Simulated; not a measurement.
# N2 on Ag(110), ontop start, 2x2 cell: photoemission fingerprints, part 2 of 4

Aim: how the adsorbate changes the work function, the valence spectrum and the core levels in N2 on Ag(110), ontop start, 2x2 cell. Spin–orbit coupling is left out of the bands throughout.

DFT, PBE, plane-wave PAW, scalar-relativistic; PAW set soft_1.

So far, work function, upper face (eV): step 2 (the clean face) 4.22; step 3 (relaxation) 4.16.

### 4. Bands by layer

This is the main run. States are solved along the surface zone's path and weighed by where they lie along the normal, since photoemission sees the top layers. The cell holds 4 small cells, so the bands are unfolded.

input.yaml

```yaml
crystal:
  lattice:
    - [8.3, 0.0, 0.0]
    - [0.0, 5.8689862838, 0.0]
    - [0.0, 0.0, 23.9389862838]
  atoms:
    - { symbol: "N", position: [0.1091984788, 0.0, 0.7515301547] }
    - { symbol: "N", position: [0.025768144, 0.0, 0.7157202495] }
    - { symbol: Ag, position: [8.8707e-06, 0.0, 0.5554273171] }
    - { symbol: Ag, position: [0.5000094188, 0.0, 0.5552876902] }
    - { symbol: Ag, position: [-2.32676e-05, 0.5, 0.5552400433] }
    - { symbol: Ag, position: [0.5000446959, 0.5, 0.5552813251] }
    - { symbol: Ag, position: [0.2499565987, 0.2499370338, 0.4991578243] }
    - { symbol: Ag, position: [0.7500329221, 0.2499448516, 0.4991139892] }
    - { symbol: Ag, position: [0.2499565987, 0.7500629662, 0.4991578243] }
    - { symbol: Ag, position: [0.7500329221, 0.7500551484, 0.4991139892] }
    - { symbol: Ag, position: [0.0, 0.0, 0.435878655] }
    - { symbol: Ag, position: [0.5, 0.0, 0.435878655] }
    - { symbol: Ag, position: [0.0, 0.5, 0.435878655] }
    - { symbol: Ag, position: [0.5, 0.5, 0.435878655] }
    - { symbol: Ag, position: [0.25, 0.25, 0.374587565] }
    - { symbol: Ag, position: [0.75, 0.25, 0.374587565] }
    - { symbol: Ag, position: [0.25, 0.75, 0.374587565] }
    - { symbol: Ag, position: [0.75, 0.75, 0.374587565] }
    - { symbol: Ag, position: [0.0, 0.0, 0.313296474] }
    - { symbol: Ag, position: [0.5, 0.0, 0.313296474] }
    - { symbol: Ag, position: [0.0, 0.5, 0.313296474] }
    - { symbol: Ag, position: [0.5, 0.5, 0.313296474] }
kpoints:
  mp_grid: { grid: [6, 6, 1] }
scf:
  occupations: { method: fermi_dirac, width: 0.05 }
  n_extra_bands: 34
hamiltonian:
  xc: pbe
  pseudopotentials: { kind: paw, paw: { folder: soft_1 } }
output:
  forces: true
  write_potential: true
  volumetric_format: []
  dos:
    projected:
      site_lists:
        adsorbate: [0, 1]
        layer_1: [2, 3, 4, 5]
        layer_2: [6, 7, 8, 9]
        layer_3: [10, 11, 12, 13]
        other_layers: [14, 15, 16, 17, 18, 19, 20, 21]
    de: 0.05
    e_range: [-30, 12]
    method: { smearing: { sigma: 0.15, scheme: gaussian } }
  eigenstates:
    kpoints:
      - [0.0, 0.0, 0.0]
      - [-0.125, 0.0, 0.0]
      - [-0.25, 0.0, 0.0]
      - [-0.375, 0.0, 0.0]
      - [0.5, 0.0, 0.0]
      - [0.375, 0.0, 0.0]
      # [... 9 more points ...]
      - [0.0, -0.2, 0.0]
      - [0.0, -0.1, 0.0]
    e_range: [-8.0, 4.0]
    unfold:
      supercell_matrix: [[2, 0, 0], [0, 2, 0], [0, 0, 1]]
      layers:
        axis: 3
        edges: [0.146205, 0.40081, 0.416452, 0.635469, 0.635569, 0.91862]
efield:
  axis: 3
  dipole_correction: true
```

On the command line:

```bash
$ dft run input.yaml --threads 8 --pin off --max-ram 40960MiB --backend cuda --events-out ev --progress --plain --runs-dir out
```

Numbers of over 12 decimals in the logs are rounded to 6 here.

The program printed:

```text
[...]
Crystal: 22 atoms, lattice volume = 1166.130 Å³
Basis set: ecut = 420 eV, 22777 PW (Γ), exchange–correlation on 120×80×324 points (8 copies of the dense FFT grid, shifted against one another)
Bands: 229, of which v1, the nominal top of the filled ones, is band 195 counted from 1 (194 counted from 0)
Symmetry: 2 space group operations
[...]
k-points: 16 of 36 (time reversal used)
[...]
SCF iter   1: F=—  HF=-152579.427897 eV  |F-HF|=—  |Δ(HF+E_count)|=         —  Δρ=3.63e-2  dr2=1.61e1  ethr=3.10e-3  p=-0.000 e·Å  D=-2.49e-7 V/Å  ΔV_dip=0.00 eV  dr2_dipole=3.24e-3  V_vac-E_F(+/−)=4.56/4.56 eV  ⟨swp⟩=7.1  Hψ=14567  notcnv=0  defer=95
[...]
SCF iter   6: F=—  HF=-152574.905677 eV  |F-HF|=—  |Δ(HF+E_count)|=   1.25e-2  Δρ=6.34e-4  dr2=4.85e-3  ethr=9.63e-6  p=-0.004 e·Å  D=-6.50e-4 V/Å  ΔV_dip=0.02 eV  dr2_dipole=3.10e-5  V_vac-E_F(+/−)=4.16/4.14 eV  ⟨swp⟩=2.0  Hψ=5986  notcnv=0  defer=355
[...]
SCF iter   8: F=—  HF=-152574.905452 eV  |F-HF|=—  |Δ(HF+E_count)|=   6.66e-3  Δρ=2.81e-5  dr2=9.05e-6  ethr=9.72e-8  p=-0.001 e·Å  D=-1.72e-4 V/Å  ΔV_dip=0.00 eV  dr2_dipole=1.13e-7  V_vac-E_F(+/−)=4.14/4.13 eV  ⟨swp⟩=2.1  Hψ=4711  notcnv=0  defer=355
[...]
SCF 1 converged in 10 iterations: F = -152574.914300 eV  dr2 = 6.59e-8
[...]
SCF converged after 10 iterations
[...]
```

Elapsed: 7.5 s, on 1 × NVIDIA GB200 with 8 threads of Arm Neoverse V2, shared host; peak memory 4.3 GiB.

Numbers from this step:

```yaml
free_energy: -152574.9143 eV
energy_at_zero_smearing: -152574.8865 eV
smearing_term_ts: 0.05563 eV
fermi_energy: 2.311 eV
share_of_occupied_states_in_no_projected_shell: 0.0092 of the occupied states in the window
dos_at_the_fermi_level: 6.814 states/eV/cell
work_function_upper_face: 4.137 eV
work_function_lower_face: 4.133 eV
```

A(k,E), total over k along the path and E. Zero: Fermi level.

Ten even steps from '_' (0.1 eV⁻¹) to '@' (12.3 eV⁻¹), each cell a mean:
```
________..........::..________::____________..____..::____..____..________
______..__..__....__________..__________....____::......____....__....____
......__..________________..____..::....____..--______....__......__......
__........__..__________..________..______..::__________....____..::______
..____..__::....__....__________......::::__________..______..______::....
..____________________________..____..________::::....::______..______....
__....__..__________________..____..::::::::::__________::__..__..________
__......__________________..______________________________::__..__..______
..____....____________....______....________________________::__....__....
____________........__________________________________________::____..____
....__________________________....______________________________::..__....
::--..____..................::::....::..................__________..::::::
%%%%%%%%######************##%%%%@@@@@@@@%%%%##############++--------++%%%%
****##%%%%##********##%%##%%%%##********######****++++++**%%%%**##%%##****
++++****######%%%%##****##**++==--------==++****++========++##@@@@##****++
%%%%%%####%%%%##########++==============--::--++####%%%%@@@@@@@@%%##%%%%%%
====----::::--========++++++++++++++++++++++++==++******####******##++++==
------==================++++**++====--====++****++------------------------
--------::::::::::::......::..::--======--::..............__________::::--
________......______....__________________________________________________
______________......______________________________________________________
__________________________________________________________________________
```
Columns: k along the path (Å⁻¹) from 0 to 3.66 (not evenly spaced); rows upwards: E (eV) from -7.7 to 3.07.

A(k,E), top over k along the path and E. Zero: Fermi level.

Ten even steps from '0' (0.00 eV⁻¹) to '9' (0.85 eV⁻¹), each cell a mean:
```
0000223444200001000000000000000010000
3333334444323342344443334444323323333
6666666666677778766667776666787667666
0111100000011000000000000000000010000
0000011101100000000000000000000000000
0000000000000000000000000000000000000
0000000000000000000000000000000000000
0000000000000000000000000000000000000
0000000000000000000000000000000000000
0000000000000000000000000000000000000
0000000000000000000000000000000000000
0000000000000000000000000000000000000
0000000000000000000000000000000000000
0000000000000000000000000000000000000
0000000000000000000000000000000000000
0000000000000000000000000000000000000
0000000000000000000000000000000000000
0000000000000000000000000000000000000
4444444444444433333333333333333333344
1111111111111111111111111111111111111
0000000000000000000000000000000000000
9999999889999999999999999999999999999
```
Columns: k along the path (Å⁻¹) from 0 to 3.66 (not evenly spaced); rows upwards: E (eV) from -7.7 to 3.07.

A(k,E), middle over k along the path and E. Zero: Fermi level.

Values in eV⁻¹, 12 rows by 16 columns, each cell a mean:
```
0.1 0.4 0.5 0.8 0.6 0.0 0.6 0.2 0.2 0.5 0.5 0.9 0.4 0.5 0.4 0.1
0.6 0.6 0.4 0.2 0.1 0.4 0.2 0.8 0.5 0.7 0.6 0.2 0.6 0.6 0.5 0.5
0.4 0.4 0.7 0.4 0.4 0.1 0.2 0.7 1.0 0.5 0.6 0.9 0.5 0.3 0.7 0.7
0.6 0.5 0.2 0.1 0.1 0.1 0.4 0.5 1.3 1.2 0.7 0.3 0.7 0.7 0.3 0.4
0.5 0.7 0.4 0.2 0.4 0.5 0.1 0.5 0.2 0.1 0.1 0.1 0.6 0.8 0.7 0.6
0.6 0.4 0.3 0.5 0.3 0.1 0.4 0.4 0.2 0.2 0.1 0.1 0.1 0.8 0.9 0.7
3.7 2.8 2.6 2.6 2.5 2.5 3.6 3.9 3.8 3.2 3.1 3.2 2.2 1.1 1.9 3.6
4.4 5.0 5.3 5.0 5.1 5.5 4.8 3.8 4.0 4.7 4.0 3.4 4.3 5.4 5.1 4.4
4.8 4.8 4.8 5.1 5.0 4.1 3.7 3.4 3.2 3.2 4.3 5.2 5.6 5.8 5.8 4.9
3.0 2.9 2.9 2.6 2.9 3.7 3.8 3.6 3.7 3.9 3.6 3.2 3.0 3.0 3.0 3.1
0.8 1.0 1.0 0.8 0.8 0.7 0.3 0.7 0.7 0.4 0.3 0.3 0.2 0.2 0.2 0.7
0.1 0.1 0.1 0.4 0.2 0.1 0.1 0.1 0.1 0.1 0.1 0.1 0.1 0.1 0.1 0.1
```
Columns: k along the path (Å⁻¹) from 0 to 3.66 (not evenly spaced); rows upwards: E (eV) from -7.7 to 3.07.

A(k,E), bottom over k along the path and E. Zero: Fermi level.

Ten even steps from '0' (0.02 eV⁻¹) to '9' (5.19 eV⁻¹), each cell a mean:
```
0000111111100002100000100120000010000
0001000100000010000000002111000101000
1110100000000100111100020001100110011
0111100000001000010002200000110012000
1001021111100000102221000010011000211
1000000000000001001000012112000100011
0110100000000010011122100000201010000
0111000000000100000000000000010101000
1001100000011000110000000000001011011
0000001111000000000000000000000200100
1100000000000001100000000000000011011
2310001111011122111111111111000001222
8788777777766778899987776667753333578
6667776666777887666677766555689778766
6667777877567654333345555544457997766
7666666666786554444322346778888987667
4433223333345555555555555555655455544
3333343444433444333334443222122222223
1122111111001101122221001111000000111
0000000000010000000000000000000000000
0000000000000000000000000000000000000
0000000000000000000000000000000000000
```
Columns: k along the path (Å⁻¹) from 0 to 3.66 (not evenly spaced); rows upwards: E (eV) from -7.7 to 3.07.

Peaks of A(k,E) at the labelled points: for each region the eleven nearest the zero at most, each over 6 % of that point's highest, less those above the energy where the solved bands run out; weight and spread sum the levels within three half widths or 0.3 eV, so near peaks share levels. Peaks of the spectral function, the first 40 of 143 rows:

| point | weight on | E (eV) | A (1/eV) | weight near the peak | rms spread of levels (eV) |
| --- | --- | --- | --- | --- | --- |
| X | total | -3.82 | 10.43 | 5 | 0.156 |
| X | total | -3.64 | 7.326 | 6 | 0.215 |
| X | total | -3.36 | 10.28 | 5 | 0.178 |
| X | total | -3.02 | 16.9 | 6 | 0.112 |
| X | total | -2.7 | 5.739 | 2.001 | 0.113 |
| X | total | -2.04 | 4.318 | 1 | 0 |
| X | total | -1.16 | 4.084 | 1 | 0 |
| X | total | 0.3 | 4.138 | 1 | 0.002 |
| X | total | 0.82 | 4.07 | 0.997 | 0.011 |
| X | total | 1.8 | 3.575 | 0.865 | 0.012 |
| X | total | 2.12 | 2.486 | 0.592 | 0.034 |
| X | top | -7.52 | 1.913 | 0.481 | 0.002 |
| X | top | -6.2 | 1.024 | 0.257 | 0.003 |
| X | top | 0.82 | 0.135 | 0.034 | 0.036 |
| X | top | 1.8 | 0.534 | 0.119 | 0.03 |
| X | top | 2.12 | 1.489 | 0.391 | 0.04 |
| X | middle | -3.82 | 5.531 | 2.628 | 0.153 |
| X | middle | -3.64 | 4.013 | 3.241 | 0.216 |
| X | middle | -3.34 | 5.724 | 2.781 | 0.179 |
| X | middle | -3.02 | 9.614 | 3.475 | 0.113 |
| X | middle | -2.7 | 3.366 | 1.219 | 0.113 |
| X | middle | -2.04 | 2.14 | 0.489 | 0 |
| X | middle | -1.16 | 2.201 | 0.539 | 0 |
| X | middle | 0.3 | 2.308 | 0.561 | 0 |
| X | middle | 0.82 | 1.82 | 0.442 | 0.009 |
| X | middle | 1.8 | 1.513 | 0.369 | 0 |
| X | middle | 2.12 | 0.624 | 0.132 | 0.001 |
| X | bottom | -4.1 | 3.409 | 1.979 | 0.188 |
| X | bottom | -3.84 | 4.578 | 2.244 | 0.16 |
| X | bottom | -3.64 | 3.102 | 2.574 | 0.214 |
| X | bottom | -3.36 | 4.191 | 2.058 | 0.181 |
| X | bottom | -3.02 | 6.759 | 2.318 | 0.106 |
| X | bottom | -2.7 | 2.176 | 0.722 | 0.113 |
| X | bottom | -2.04 | 2.017 | 0.474 | 0 |
| X | bottom | -1.16 | 1.779 | 0.436 | 0 |
| X | bottom | 0.3 | 1.638 | 0.394 | 0 |
| X | bottom | 0.82 | 2.003 | 0.494 | 0.007 |
| X | bottom | 1.8 | 1.47 | 0.363 | 0 |
| Γ | total | -4.16 | 12.24 | 6 | 0.131 |
| Γ | total | -3.9 | 13.74 | 8 | 0.2 |

The DOS has structure finer than the step of the table below, so its rows give means over 1 eV, whole bins alone (the curve runs from -26.0 to 5.67 eV). Peaks (eV: height): total -7.5: 14.5, -4.2: 77.6, -3.2: 88.2, 2.1: 17.8; Ag 4d -4.2: 74.5, -3.2: 86.0; Ag 5s -5.6: 7.19, 0.1: 5.02, 1.2: 4.71, 1.7: 4.82; N 2p -9.4: 3.03, -7.5: 14.2, -6.2: 4.45, 2.1: 11.0; Ag 5p* 3.1: 8.01, 4.4: 11.0, 5.3: 14.8.

* holds the states left over by the projection beside any projected weight of its own. Table of DOS by E, zero at the Fermi level; means over each step; values in states/eV/cell:

| E (eV) | total | Ag 4d | Ag 5s | N 2p | Ag 5p* | N 2s |
| --- | --- | --- | --- | --- | --- | --- |
| -25 | 8.6e-4 | 0 | 0 | 2.6e-4 | 0 | 5.8e-4 |
| -24 | 2.00 | 0 | 2.8e-4 | 0.604 | 0 | 1.36 |
| -23 | 0 | 0 | 0 | 0 | 0 | 0 |
| -22 | 0 | 0 | 0 | 0 | 0 | 0 |
| -21 | 0 | 0 | 0 | 0 | 0 | 0 |
| -20 | 0 | 0 | 0 | 0 | 0 | 0 |
| -19 | 0 | 0 | 0 | 0 | 0 | 0 |
| -18 | 0 | 0 | 0 | 0 | 0 | 0 |
| -17 | 0 | 0 | 0 | 0 | 0 | 0 |
| -16 | 0 | 0 | 0 | 0 | 0 | 0 |
| -15 | 0 | 0 | 0 | 0 | 0 | 0 |
| -14 | 0 | 0 | 0 | 0 | 0 | 0 |
| -13 | 0 | 0 | 0 | 0 | 0 | 0 |
| -12 | 0 | 0 | 0 | 0 | 0 | 0 |
| -11 | 0 | 0 | 0 | 0 | 0 | 0 |
| -10 | 0.616 | 0 | 3.2e-4 | 0.259 | 4.7e-4 | 0.356 |
| -9 | 1.38 | 1.5e-4 | 7.2e-4 | 0.582 | 0.00106 | 0.801 |
| -8 | 2.22 | 0 | 1.6e-4 | 2.17 | 0.0433 | 1.5e-5 |
| -7 | 2.58 | 0.0332 | 0.738 | 1.76 | 0.0428 | 0.00481 |
| -6 | 22.7 | 16.6 | 3.99 | 1.28 | 0.177 | 0.629 |
| -5 | 58.4 | 54.8 | 3.28 | 0.00114 | 0.357 | 7.3e-4 |
| -4 | 71.3 | 68.9 | 2.02 | 9.8e-4 | 0.435 | 6.9e-4 |
| -3 | 56.5 | 54.3 | 2.02 | 0.00102 | 0.179 | 8.2e-4 |
| -2 | 4.12 | 1.52 | 2.42 | 3.6e-4 | 0.175 | 2.7e-4 |
| -1 | 5.40 | 1.12 | 3.82 | 0.00185 | 0.465 | 0.00105 |
| 0 | 5.78 | 0.781 | 3.74 | 0.00320 | 1.26 | 5.5e-4 |
| 1 | 7.18 | 0.515 | 4.03 | 0.0420 | 2.60 | 0.00175 |
| 2 | 11.6 | 0.353 | 3.11 | 3.74 | 4.37 | 0.00179 |
| 3 | 7.35 | 0.178 | 1.58 | 0.0769 | 5.51 | 0.00226 |
| 4 | 9.64 | 0.205 | 2.40 | 0.0330 | 6.99 | 0.00740 |
| 5 | 14.3 | 0.145 | 2.08 | 0.0504 | 12.0 | 0.0130 |

Sums over each group's atoms; a table of it gives point samples, which can step over narrow peaks. The DOS of the group by E, zero at the Fermi level; 7 of 10 lines; values in states/eV:

| E (eV) | other layers: Ag 4d | layer 1: Ag 4d | layer 3: Ag 4d | layer 2: Ag 4d | other layers: Ag 5s | adsorbate: N 2p | layer 1: Ag 5s |
| --- | --- | --- | --- | --- | --- | --- | --- |
| -25 | 0 | 0 | 0 | 0 | 0 | 0 | 0 |
| -24 | 0 | 3.2e-5 | 0 | 0 | 0 | 1.36 | 6.3e-4 |
| -23 | 0 | 0 | 0 | 0 | 0 | 0 | 0 |
| -22 | 0 | 0 | 0 | 0 | 0 | 0 | 0 |
| -21 | 0 | 0 | 0 | 0 | 0 | 0 | 0 |
| -20 | 0 | 0 | 0 | 0 | 0 | 0 | 0 |
| -19 | 0 | 0 | 0 | 0 | 0 | 0 | 0 |
| -18 | 0 | 0 | 0 | 0 | 0 | 0 | 0 |
| -17 | 0 | 0 | 0 | 0 | 0 | 0 | 0 |
| -16 | 0 | 0 | 0 | 0 | 0 | 0 | 0 |
| -15 | 0 | 0 | 0 | 0 | 0 | 0 | 0 |
| -14 | 0 | 0 | 0 | 0 | 0 | 0 | 0 |
| -13 | 0 | 0 | 0 | 0 | 0 | 0 | 0 |
| -12 | 0 | 0 | 0 | 0 | 0 | 0 | 0 |
| -11 | 0 | 0 | 0 | 0 | 0 | 0 | 0 |
| -10 | 0 | 0 | 0 | 0 | 0 | 6.8e-5 | 0 |
| -9 | 0 | 0 | 0 | 0 | 0 | 0.0339 | 4.2e-5 |
| -8 | 0 | 0 | 0 | 0 | 0 | 0.00659 | 0 |
| -7 | 0.00427 | 0.00104 | 6.7e-4 | 0.00478 | 0.111 | 0.0272 | 0.0313 |
| -6 | 2.12 | 0.919 | 2.70 | 2.25 | 0.820 | 1.28 | 0.207 |
| -5 | 19.3 | 9.22 | 8.39 | 12.2 | 1.16 | 6.3e-4 | 0.483 |
| -4 | 27.5 | 16.9 | 11.3 | 8.95 | 0.833 | 0.00100 | 0.548 |
| -3 | 29.1 | 15.5 | 13.9 | 14.3 | 1.07 | 0.00148 | 0.567 |
| -2 | 0.518 | 0.230 | 0.288 | 0.291 | 1.05 | 2.8e-4 | 0.522 |
| -1 | 0.345 | 0.190 | 0.303 | 0.168 | 1.58 | 0.00194 | 1.10 |
| 0 | 0.349 | 0.151 | 0.220 | 0.211 | 1.69 | 0.00340 | 0.890 |
| 1 | 0.218 | 0.0870 | 0.111 | 0.132 | 2.05 | 0.0274 | 1.07 |
| 2 | 0.108 | 0.0470 | 0.0548 | 0.0635 | 1.17 | 8.89 | 0.644 |
| 3 | 0.0684 | 0.0341 | 0.0447 | 0.0395 | 0.638 | 0.0504 | 0.348 |
| 4 | 0.0644 | 0.0242 | 0.0415 | 0.0407 | 0.860 | 0.0351 | 0.442 |
| 5 | 0.0606 | 0.0305 | 0.0328 | 0.0317 | 0.931 | 0.0496 | 0.572 |

This run's widths, added to any smearing of the DOS itself: Gaussian 0.1 eV, Lorentzian 0.05 eV. Table of intensity by binding energy, zero at the Fermi level; values in % of the maximum within 13 eV:

| binding energy (eV) | 21.2 eV | 150 eV | 400 eV | 1486.7 eV | 8047.8 eV |
| --- | --- | --- | --- | --- | --- |
| 0 | 0.601 | 1.41 | 0.884 | 1.09 | 5.62 |
| 2 | 1.71 | 2.26 | 2.61 | 2.83 | 8.01 |
| 4 | 55.2 | 31.9 | 79.2 | 79.1 | 80.3 |
| 6 | 19.8 | 33.3 | 12.6 | 12.1 | 19.2 |
| 8 | 1.81 | 1.89 | 0.199 | 0.166 | 0.200 |
| 10 | - | 1.14 | 0.121 | 0.0847 | 0.111 |
| 12 | - | 0.0772 | 0.0354 | 0.0338 | 0.0390 |
| 14 | - | 0.0344 | 0.0215 | 0.0209 | 0.0239 |
| 16 | - | 0.0226 | 0.0147 | 0.0143 | 0.0164 |
| 18 | - | 0.0199 | 0.0109 | 0.0105 | 0.0121 |
| 20 | - | 0.0263 | 0.00898 | 0.00828 | 0.00969 |
| 22 | - | 0.0751 | 0.0103 | 0.00782 | 0.00992 |
| 24 | - | 84.6 | 4.95 | 2.02 | 3.57 |
| 26 | - | 0.0854 | 0.00890 | 0.00605 | 0.00810 |

Maxima picked by a test of local sharpness, so broad peaks and shoulders can be missing; peaks within 0.45 eV of a curve's cut are left out. Valence peaks, by row:

| photon energy (eV) | binding energy (eV) | height (% of the maximum within 13 eV) | main shell | its share (%) |
| --- | --- | --- | --- | --- |
| 21.2 | 7.5 | 100 | N 2p | 99.81 |
| 21.2 | 6.2 | 34.74 | N 2p | 95.25 |
| 21.2 | 5.25 | 39.44 | Ag 4d | 99.29 |
| 21.2 | 4.7 | 57.03 | Ag 4d | 99.65 |
| 21.2 | 4.2 | 60.73 | Ag 4d | 99.7 |
| 21.2 | 3.7 | 60.12 | Ag 4d | 99.8 |
| 21.2 | 3.2 | 69.62 | Ag 4d | 99.84 |
| 150 | 24.1 | 107.4 | N 2s | 86.1 |
| 150 | 9.45 | 100 | N 2s | 79.05 |
| 150 | 7.5 | 97.04 | N 2p | 99.74 |
| 150 | 6.2 | 77.54 | N 2s | 55.85 |
| 150 | 5.55 | 24.76 | Ag 4d | 83.32 |
| 150 | 4.7 | 33.22 | Ag 4d | 94.31 |
| 150 | 4.2 | 35.01 | Ag 4d | 95.66 |
| 150 | 3.7 | 34.37 | Ag 4d | 96.82 |
| 150 | 3.2 | 39.77 | Ag 4d | 96.84 |
| 400 | 24.1 | 6.281 | N 2s | 95.25 |
| 400 | 9.45 | 5.602 | N 2s | 91.29 |
| 400 | 5.25 | 56.67 | Ag 4d | 99.23 |
| 400 | 4.7 | 81.95 | Ag 4d | 99.56 |
| 400 | 4.2 | 87.19 | Ag 4d | 99.66 |
| 400 | 3.7 | 86.31 | Ag 4d | 99.76 |
| 400 | 3.2 | 100 | Ag 4d | 99.76 |
| 1487 | 5.25 | 57.15 | Ag 4d | 98.61 |
| 1487 | 4.7 | 82.35 | Ag 4d | 99.2 |
| 1487 | 4.2 | 87.35 | Ag 4d | 99.38 |
| 1487 | 3.7 | 86.24 | Ag 4d | 99.56 |
| 1487 | 3.2 | 100 | Ag 4d | 99.56 |
| 8048 | 24.1 | 4.53 | N 2s | 99.68 |
| 8048 | 5.55 | 67.38 | Ag 4d | 77.19 |
| 8048 | 4.7 | 85.61 | Ag 4d | 91.11 |
| 8048 | 4.2 | 89.01 | Ag 4d | 93 |
| 8048 | 3.7 | 86.18 | Ag 4d | 94.92 |
| 8048 | 3.2 | 100 | Ag 4d | 94.91 |
| 8048 | 2.15 | 9.147 | Ag 5s | 69.29 |
| 8048 | 0.5 | 12.14 | Ag 5s | 87.69 |

From the Fermi level. Table of planar mean, electrostatic potential by z:

| z (Å) | planar mean, electrostatic potential (eV) |
| --- | --- |
| 0 | 4.14 |
| 1 | 4.13 |
| 2 | 4.13 |
| 3 | 4.13 |
| 4 | 4.13 |
| 5 | 4.09 |
| 6 | 3.57 |
| 7 | -3.02 |
| 8 | -5.06 |
| 9 | -5.06 |
| 10 | -5.28 |
| 11 | -4.88 |
| 12 | -5.25 |
| 13 | -5.56 |
| 14 | -1.02 |
| 15 | 3.81 |
| 16 | 4.05 |
| 17 | 2.42 |
| 18 | 2.28 |
| 19 | 4.03 |
| 20 | 4.13 |
| 21 | 4.14 |
| 22 | 4.14 |
| 23 | 4.14 |

(Continued in part 3 of 4.)

[Logs are printed without paths, hosts, clocks, repeated set-up lines and the standing remarks that a program may print on its own settings, such as how far it seeks lower states.]

[Hosts, paths, dates, database ids (printed as entryN), source tags and the programs' standing remarks are cut or masked in the printed files.]

[Maps of the electrostatic potential energy from the program leave out the sawtooth potential of an applied field or a dipole correction, so their vacuum need not be flat; work functions include it.]
